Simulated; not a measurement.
**SiGeO4 (built on the sites of a database entry of SiO2): phonon inputs changed**

Which inputs matter for the phonons of SiGeO4 (built on the sites of a database entry of SiO2), and which break the run?

Calculated with an electronic-structure code; DFT PBEsol, scalar-relativistic, plane waves, PseudoDojo norm-conserving pseudopotentials.

The structure was built from a prototype and need not be the compound's stable phase.

## 1. Starting point

It takes space group F-43m (No. 216, cubic). The conventional cell has a = 7.676 Å, b = 7.676 Å, c = 7.676 Å, α = 90.00°, β = 90.00°, γ = 90.00°. Si has 4 O at 1.61 Å nearest. Nearest to Ge lie 4 O at 1.72 Å. Nearest to O lie 1 Si at 1.61 Å and 1 Ge at 1.72 Å. Farther neighbours and most contacts between anions are not listed.

Structure file:

```cif
data_structure
_symmetry_space_group_name_H-M 'F-43m'
_symmetry_Int_Tables_number 216
_cell_length_a 7.6758
_cell_length_b 7.6758
_cell_length_c 7.6758
_cell_angle_alpha 90.000
_cell_angle_beta 90.000
_cell_angle_gamma 90.000
_cell_volume 452.25
loop_
_atom_site_label
_atom_site_type_symbol
_atom_site_symmetry_multiplicity
_atom_site_Wyckoff_symbol
_atom_site_fract_x
_atom_site_fract_y
_atom_site_fract_z
_atom_site_occupancy
Si1 Si 4 a 0.00000 0.00000 0.00000 1
Ge1 Ge 4 d 0.25000 0.25000 0.75000 1
O1 O 16 e 0.12090 0.37910 0.62090 1
```

## 2. Zone-centre response

The cell comes from relaxations at this level that are not shown. The zone centre comes first: it holds the modes that light can see, as far as symmetry allows. The response to a homogeneous field gives the Born charges and the dielectric tensor, and its change with displacement the Raman tensors.

input.yaml reads:

```yaml
crystal:
  lattice:
    - [0.0, 3.8379174859, 3.8379174859]
    - [3.8379174859, 0.0, 3.8379174859]
    - [3.8379174859, 3.8379174859, 0.0]
  atoms:
    - { symbol: Si, position: [0.0, 0.0, 0.0] }
    - { symbol: Ge, position: [0.25, 0.25, 0.25] }
    - { symbol: O, position: [0.1209006003, 0.1209006003, 0.1209006003] }
    - { symbol: O, position: [0.6372981992, 0.1209006003, 0.1209006003] }
    - { symbol: O, position: [0.1209006003, 0.1209006003, 0.6372981992] }
    - { symbol: O, position: [0.1209006003, 0.6372981992, 0.1209006003] }
kpoints:
  mp_grid: { grid: [4, 4, 4] }
hamiltonian:
  xc: pbesol
  pseudopotentials: { kind: nc, accuracy: standard }
scf:
  occupations: { method: fixed }
output:
  eigenvalues: true
phonons:
  method: dfpt
  dielectric: true
  rigid_motions: translations
  raman: true
```

Launch:

```console
$ dft run input.yaml --threads 8 --pin off --max-ram 14336MiB --backend cpu --events-out ev --progress --plain --runs-dir out
```

Numbers of over 12 decimals in the logs are rounded to 6 here.

The program printed:

```text
Engine: dft, x86_64-unknown-linux-gnu
Pseudopotentials: kind: nc
Pseudopotential: Si, nc, valence charge 4, recommended cutoff 489.804952 eV (normal), Si.nc.paw (PseudoDojo's, or run here from an input of PseudoDojo's; its table is named by hamiltonian.pseudopotentials.accuracy)
Pseudopotential: Ge, nc, valence charge 14, recommended cutoff 1061.244064 eV (normal), Ge.nc.paw (PseudoDojo's, or run here from an input of PseudoDojo's; its table is named by hamiltonian.pseudopotentials.accuracy)
Pseudopotential: O, nc, valence charge 6, recommended cutoff 1142.878222 eV (normal), O.nc.paw (PseudoDojo's, or run here from an input of PseudoDojo's; its table is named by hamiltonian.pseudopotentials.accuracy)
Functional definition: PBEsol
  exchange = pbesol_x
  correlation = pbesol_c
Crystal: 6 atoms, lattice volume = 113.062 Å³
Basis set: ecut = 1142.878222 eV, 9841 PW (Γ), exchange–correlation on 120×120×120 points (8 copies of the dense FFT grid, shifted against one another)
Bands: 27, of which v1, the nominal top of the filled ones, is band 21 counted from 1 (20 counted from 0)
Symmetry: 24 space group operations
k-points: 24 of 64 (irreducible under 2 space group operations, time reversal used)
Non-local potential: Si, projectors of the file, l = 0: 2, l = 1: 2, l = 2: 2
Non-local potential: Ge, projectors of the file, l = 0: 2, l = 1: 2, l = 2: 2
Non-local potential: O, projectors of the file, l = 0: 2, l = 1: 2, l = 2: 1
Initial density: superposition of atomic densities (chi_scale 0.1, normalization cell, long waves kept (reshape's long-wave potential 0.07 eV rms))
Initial wavefunctions: pseudopotential atomic-orbital guess
Functional: x = pbesol(κ = 0.804, μ = 0.123457), c = pbesol(β = 0.046)
SCF iter   1: F=—  HF=-4343.577101 eV  |F-HF|=—  |Δ(HF+E_count)|=         —  Δρ=9.28e-2  dr2=8.14e0  ethr=3.10e-3  ⟨swp⟩=5.0  Hψ=2872  notcnv=0  defer=85
preconditioner: auto → none  [insulator: Δε(μ)=5.043 eV  Ē_g=20.695 eV  n_scr=14 (ndim 8)  ℏωp=22.6 eV  f_vac=0.302  ε∞_Penn≈2.2]
SCF iter   2: F=—  HF=-4341.176249 eV  |F-HF|=—  |Δ(HF+E_count)|=    2.40e0  Δρ=4.42e-2  dr2=9.06e-1  ethr=3.10e-3  ⟨swp⟩=3.8  Hψ=1818  notcnv=0  defer=81
SCF iter   3: F=—  HF=-4340.946478 eV  |F-HF|=—  |Δ(HF+E_count)|=   2.30e-1  Δρ=1.44e-2  dr2=1.13e-1  ethr=2.16e-3  ⟨swp⟩=2.0  Hψ=1008  notcnv=0  defer=94
SCF iter   4: F=—  HF=-4340.935154 eV  |F-HF|=—  |Δ(HF+E_count)|=   1.13e-2  Δρ=4.24e-3  dr2=1.05e-2  ethr=2.70e-4  ⟨swp⟩=2.2  Hψ=1149  notcnv=0  defer=96
SCF iter   5: F=—  HF=-4340.933907 eV  |F-HF|=—  |Δ(HF+E_count)|=   1.25e-3  Δρ=8.04e-4  dr2=3.62e-4  ethr=2.50e-5  ⟨swp⟩=3.3  Hψ=1254  notcnv=0  defer=96
SCF iter   6: F=—  HF=-4340.933968 eV  |F-HF|=—  |Δ(HF+E_count)|=   6.07e-5  Δρ=1.46e-4  dr2=6.59e-6  ethr=8.63e-7  ⟨swp⟩=2.2  Hψ=1015  notcnv=0  defer=96
SCF iter   7: F=—  HF=-4340.933985 eV  |F-HF|=—  |Δ(HF+E_count)|=   1.68e-5  Δρ=3.12e-5  dr2=4.89e-7  ethr=1.57e-8  ⟨swp⟩=2.0  Hψ=1014  notcnv=0  defer=96
SCF iter   8: F=—  HF=-4340.933746 eV  |F-HF|=—  |Δ(HF+E_count)|=   2.39e-4  Δρ=5.81e-6  dr2=1.75e-8  ethr=1.16e-9  ⟨swp⟩=2.4  Hψ=1051  notcnv=0  defer=89
SCF iter   9: F=—  HF=-4340.933746 eV  |F-HF|=—  |Δ(HF+E_count)|=   2.00e-9  Δρ=6.44e-7  dr2=1.67e-10  ethr=4.17e-11  ⟨swp⟩=2.0  Hψ=1109  notcnv=0  defer=89
SCF iter  10: F=-4340.933746 eV  HF=-4340.933746 eV  |F-HF|=1.82e-12  |Δ(HF+E_count)|=  2.64e-11  Δρ=1.03e-7  dr2=3.64e-12  ethr=1.00e-12  ⟨swp⟩=16.8  Hψ=4904  notcnv=0
SCF 1 converged in 10 iterations: F = -4340.933746 eV  dr2 = 3.64e-12
NSCF: frozen V_eff on 1 k-points
DFPT response loops at Γ: preconditioner auto → none (the input reference at scf.mixing.eps_inf says where Resta's filter doesn't serve); β = 0.50; Broyden in place of MSR1
── the response to a field inside a basis, on 4×4×4 k-points: an SCF that follows is theirs, and a resumed run solves both again ──
Bands: 22, of which v1, the nominal top of the filled ones, is band 21 counted from 1 (20 counted from 0)
k-points: 10 of 64 (irreducible under 6 space group operations, time reversal used)
Initial density: handed on by an earlier stage of this run
Initial wavefunctions: pseudopotential atomic-orbital guess (no wavefunctions were taken with the density)
Eigensolver: Dense (10 Hₖ)
SCF iter   1: F=—  HF=-4340.916472 eV  |F-HF|=—  |Δ(HF+E_count)|=         —  Δρ=1.45e-4  dr2=1.69e-6  ethr=1.00e-1
preconditioner: auto → none  [insulator: Δε(μ)=4.536 eV  Ē_g=16.737 eV  n_scr=14 (ndim 8)  ℏωp=22.6 eV  f_vac=0.381  ε∞_Penn≈2.8]
SCF iter   2: F=—  HF=-4340.916475 eV  |F-HF|=—  |Δ(HF+E_count)|=   2.65e-6  Δρ=7.22e-5  dr2=4.02e-7  ethr=4.01e-9
SCF iter   3: F=—  HF=-4340.916476 eV  |F-HF|=—  |Δ(HF+E_count)|=   9.45e-7  Δρ=3.55e-6  dr2=7.77e-9  ethr=9.58e-10
SCF iter   4: F=—  HF=-4340.916476 eV  |F-HF|=—  |Δ(HF+E_count)|=   1.51e-9  Δρ=1.15e-6  dr2=8.52e-10  ethr=1.85e-11
SCF iter   5: F=-4340.916476 eV  HF=-4340.916476 eV  |F-HF|=1.18e-11  |Δ(HF+E_count)|=  4.91e-11  Δρ=3.35e-7  dr2=4.09e-11  ethr=2.03e-12
SCF 1 converged in 5 iterations: F = -4340.916476 eV  dr2 = 4.09e-11
DFPT response loops at Γ: mixed as the last ones told, above
DFPT response loops at Γ: mixed as the last ones told, above
SCF converged after 10 iterations
Free energy (F): -4340.933746 eV
Harris-Foulkes:  -4340.933746 eV  (|F-HF|=1.82e-12)
Internal energy: -4340.933746 eV  (E = F + TS)
E sigma→0 (E₀):  -4340.933746 eV
Fermi energy:    0.223977 eV
--- Per-component energies (eV) ---
  E_band       = -441.278532
  E_kinetic    = 3123.477332
  E_local      = -5456.542006  (includes V_loc(G=0)·N_el)
  E_nonlocal   = -1588.351388
  E_hartree    = 2217.259607
  E_xc         = -1086.764842
  E_vxc        = -954.381737  (∫ρ·V_xc dr)
  E_ewald      = -1550.012449
  E_smearing   = -0.000000  (= −TS)
  E_closure    = -0.000000  (closes the sum)
  Σ components = -4340.933746   (vs F -4340.933746, Δ=0.00e0)
--- Band table (eV; the first three rows and the last of 24) ---
  k-point 0: bands = [... 17 lower, -1.3482, 0.2194, 0.2194, 0.2194, 4.5342, 7.3401, 8.5999, 8.5999, ... 2 higher]
  k-point 1: bands = [... 17 lower, -1.3861, -0.1228, -0.1228, 0.2217, 5.2831, 7.7235, 8.9353, 9.1934, ... 2 higher]
  k-point 2: bands = [... 17 lower, -1.4950, -0.4571, -0.4571, 0.2240, 6.0322, 8.1405, 8.8899, 9.9328, ... 2 higher]
  k-point 23: bands = [... 17 lower, -1.4950, -0.4571, -0.4571, 0.2240, 6.0322, 8.1405, 8.8899, 9.9328, ... 2 higher]
--- Phonons (Γ-DFPT): 3 representative perturbations + reference, on 24 of 64 k-points (Σ response iterations 11) ---
  k mesh reduced under 2 symmetry operations, with k and −k counted as one. Each operation leaves every solved perturbation unchanged. A smaller set is not considered because the run solves the response to a homogeneous field
  ASR residual: 1.408e-4 → 0.000e0 eV/Å²; symmetrization residual: 6.873e-6 eV/Å²
  ASR residual per site (eV/Å²): 1.75e-5 6.64e-7 1.41e-4 1.41e-4 1.41e-4 1.41e-4
  Γ frequencies (cm⁻¹): -124.44 -124.44 -124.44 0.00 0.00 0.00 281.30 281.30 293.45 293.45 293.45 587.26 587.26 587.26 1050.61 1050.61 1050.61 1144.94
  ε∞ (high-frequency dielectric tensor):
        2.181542    -0.000000    -0.000000
       -0.000000     2.181542     0.000000
       -0.000000     0.000000     2.181542
  softest optical mode at Γ: -124.44 cm⁻¹; the repairs (sum rule, projections) moved no ω² at Γ by more than (2.17 cm⁻¹)²
  Born effective charges Z* (e; rows j = field, columns β = displacement):
    site 0:
         3.64100    0.00000   -0.00000
         0.00000    3.64100   -0.00000
         0.00000   -0.00000    3.64100
    site 1:
         3.54449    0.00000   -0.00000
         0.00000    3.54449   -0.00000
         0.00000   -0.00000    3.54449
    site 2:
        -1.79637   -0.82215   -0.82215
        -0.82215   -1.79637   -0.82215
        -0.82215   -0.82215   -1.79637
    site 3:
        -1.79637    0.82215    0.82215
         0.82215   -1.79637   -0.82215
         0.82215   -0.82215   -1.79637
    site 4:
        -1.79637   -0.82215    0.82215
        -0.82215   -1.79637    0.82215
         0.82215    0.82215   -1.79637
    site 5:
        -1.79637    0.82215   -0.82215
         0.82215   -1.79637    0.82215
        -0.82215    0.82215   -1.79637
  Z* charge neutrality: 8.555e-4 e pre-enforcement
  solved inside a basis spanned on kpoints, on 4×4×4 k-points: ε∞ is read to err by 3.8e-3, Z* by 1.5e-2 e (field_mesh: kpoints solves on kpoints); Z* is corrected for what the basis lacks
  Raman tensors (in the event stream and the table raman_tensors.tsv): an entry may err by 2.9e-3 Å², one of the second-order susceptibility by 9.5e-4 pm/V (basis, points and sum rule); their sum over the sites missed zero by 2.152e-4 Å² ahead of its enforcement
  optical modes at Γ without the LO–TO term, one row a degenerate level:
      ω (cm⁻¹)  modes    IR ((D/Å)²/amu)  static Raman (Å⁴/amu)  depolarisation
       -124.44      3             0.0000                 0.0000               —
        281.30      2             0.0000                 2.4700           0.750
        293.45      3            21.7783                 3.7411           0.750
        587.26      3             0.6762                12.7641           0.750
       1050.61      3           101.4199                 2.2277           0.750
       1144.94      1             0.0000                 4.8475           0.000
  optical modes at Γ + LO–TO along q̂ = [1.0000, 0.0000, 0.0000]:
      ω (cm⁻¹)  modes    IR ((D/Å)²/amu)  static Raman (Å⁴/amu)  depolarisation
       -124.44      3             0.0000                 0.0000               —
        281.30      2             0.0000                 2.4700           0.750
        293.45      2            14.5189                 2.4941           0.750
        366.07      1             4.1717                 0.5241           0.750
        587.26      2             0.4508                 8.5094           0.750
        588.71      1             0.1715                 4.1417           0.750
       1050.61      2            67.6133                 1.4851           0.750
       1144.94      1             0.0000                 4.8475           0.000
       1187.95      1            36.9483                 0.1539           0.750
  optical modes at Γ + LO–TO along q̂ = [0.0000, 1.0000, 0.0000]:
      ω (cm⁻¹)  modes    IR ((D/Å)²/amu)  static Raman (Å⁴/amu)  depolarisation
       -124.44      3             0.0000                 0.0000               —
        281.30      2             0.0000                 2.4700           0.750
        293.45      2            14.5189                 2.4941           0.750
        366.07      1             4.1717                 0.5241           0.750
        587.26      2             0.4508                 8.5094           0.750
        588.71      1             0.1715                 4.1417           0.750
       1050.61      2            67.6133                 1.4851           0.750
       1144.94      1             0.0000                 4.8475           0.000
       1187.95      1            36.9483                 0.1539           0.750
  optical modes at Γ + LO–TO along q̂ = [0.0000, 0.0000, 1.0000]:
      ω (cm⁻¹)  modes    IR ((D/Å)²/amu)  static Raman (Å⁴/amu)  depolarisation
       -124.44      3             0.0000                 0.0000               —
        281.30      2             0.0000                 2.4700           0.750
        293.45      2            14.5189                 2.4941           0.750
        366.07      1             4.1717                 0.5241           0.750
        587.26      2             0.4508                 8.5094           0.750
        588.71      1             0.1715                 4.1417           0.750
       1050.61      2            67.6133                 1.4851           0.750
       1144.94      1             0.0000                 4.8475           0.000
       1187.95      1            36.9483                 0.1539           0.750
```

Run time: 72 s. Hardware: 8 threads of AMD EPYC 9R45, shared host; peak memory 2.9 GiB.

A gap read on the k-mesh alone can miss the band edges.

Numbers from this step:

```
gap on the k-mesh                                       : 4.310 eV
volume per atom                                         : 18.84 Å³
sum-rule residual before enforcement                    : 1.41e-4 eV/Å²
miss of the charge sum rule                             : 8.55e-4 e
estimated error of the dielectric tensor                : 0.003761
estimated error of the Born charges                     : 0.01529 e
point group                                             : -43m
highest optical mode at the zone centre (no LO-TO term) : 1145 cm⁻¹
lowest optical zone-centre mode                         : -124.4 cm⁻¹
mean high-frequency dielectric constant                 : 2.182
largest Born charge (third of the trace)                : 3.641 e
top of the zone-centre spectrum with the field          : 1188 cm⁻¹
```

Without the LO-TO term. Patterns of degenerate modes are one choice out of their space. Modes at Γ, with each element's share of the kinetic energy (negative means imaginary):

```tsv
mode	frequency (cm⁻¹)	symmetry	Si %	Ge %	O %
1	-124.4	T1	0	0	100
2	-124.4	T1	0	0	100
3	-124.4	T1	0	0	100
4	0.0	acoustic	17	44	39
5	0.0	acoustic	17	44	39
6	0.0	acoustic	17	44	39
7	281.3	E	0	0	100
8	281.3	E	0	0	100
9	293.4	T2	2	26	72
10	293.4	T2	2	26	72
11	293.4	T2	2	26	72
12	587.3	T2	62	27	11
13	587.3	T2	62	27	11
14	587.3	T2	62	27	11
15	1050.6	T2	19	2	79
16	1050.6	T2	19	2	79
17	1050.6	T2	19	2	79
18	1144.9	A1	0	0	100
```

Displacements in mode 1 (-124.4 cm⁻¹), the largest set to 1:
```
Si1  0.00  0.00  0.00
Ge2  0.00  0.00  0.00
O3   0.48 -0.87  0.39
O4  -0.48  0.52 -1.00
O5   0.13 -0.52 -0.39
O6  -0.13  0.87  1.00
```

Displacements in mode 17 (1050.6 cm⁻¹), the largest set to 1:
```
Si1  0.00  1.00 -0.06
Ge2  0.00  0.21 -0.01
O3  -0.76 -0.63 -0.77
O4   0.76 -0.63 -0.77
O5  -0.87 -0.73  0.86
O6   0.87 -0.73  0.86
```

Before it was imposed, the acoustic sum rule was missed by 1.4e-4 eV/Å² and the charge sum rule by 8.6e-4 e. Small misses are needed for a sound result but don't prove that mesh and cutoff are converged. The lowest optical mode is imaginary, 124.4i cm⁻¹, so the energy falls along it.

(Part 1 of 2 ends here.)

[Logs are printed without paths, hosts, clocks, repeated set-up lines and the standing remarks that a program may print on its own settings, such as how far it seeks lower states.]

[Hosts, paths, dates, database ids (printed as entryN), source tags and the programs' standing remarks are cut or masked in the printed files.]
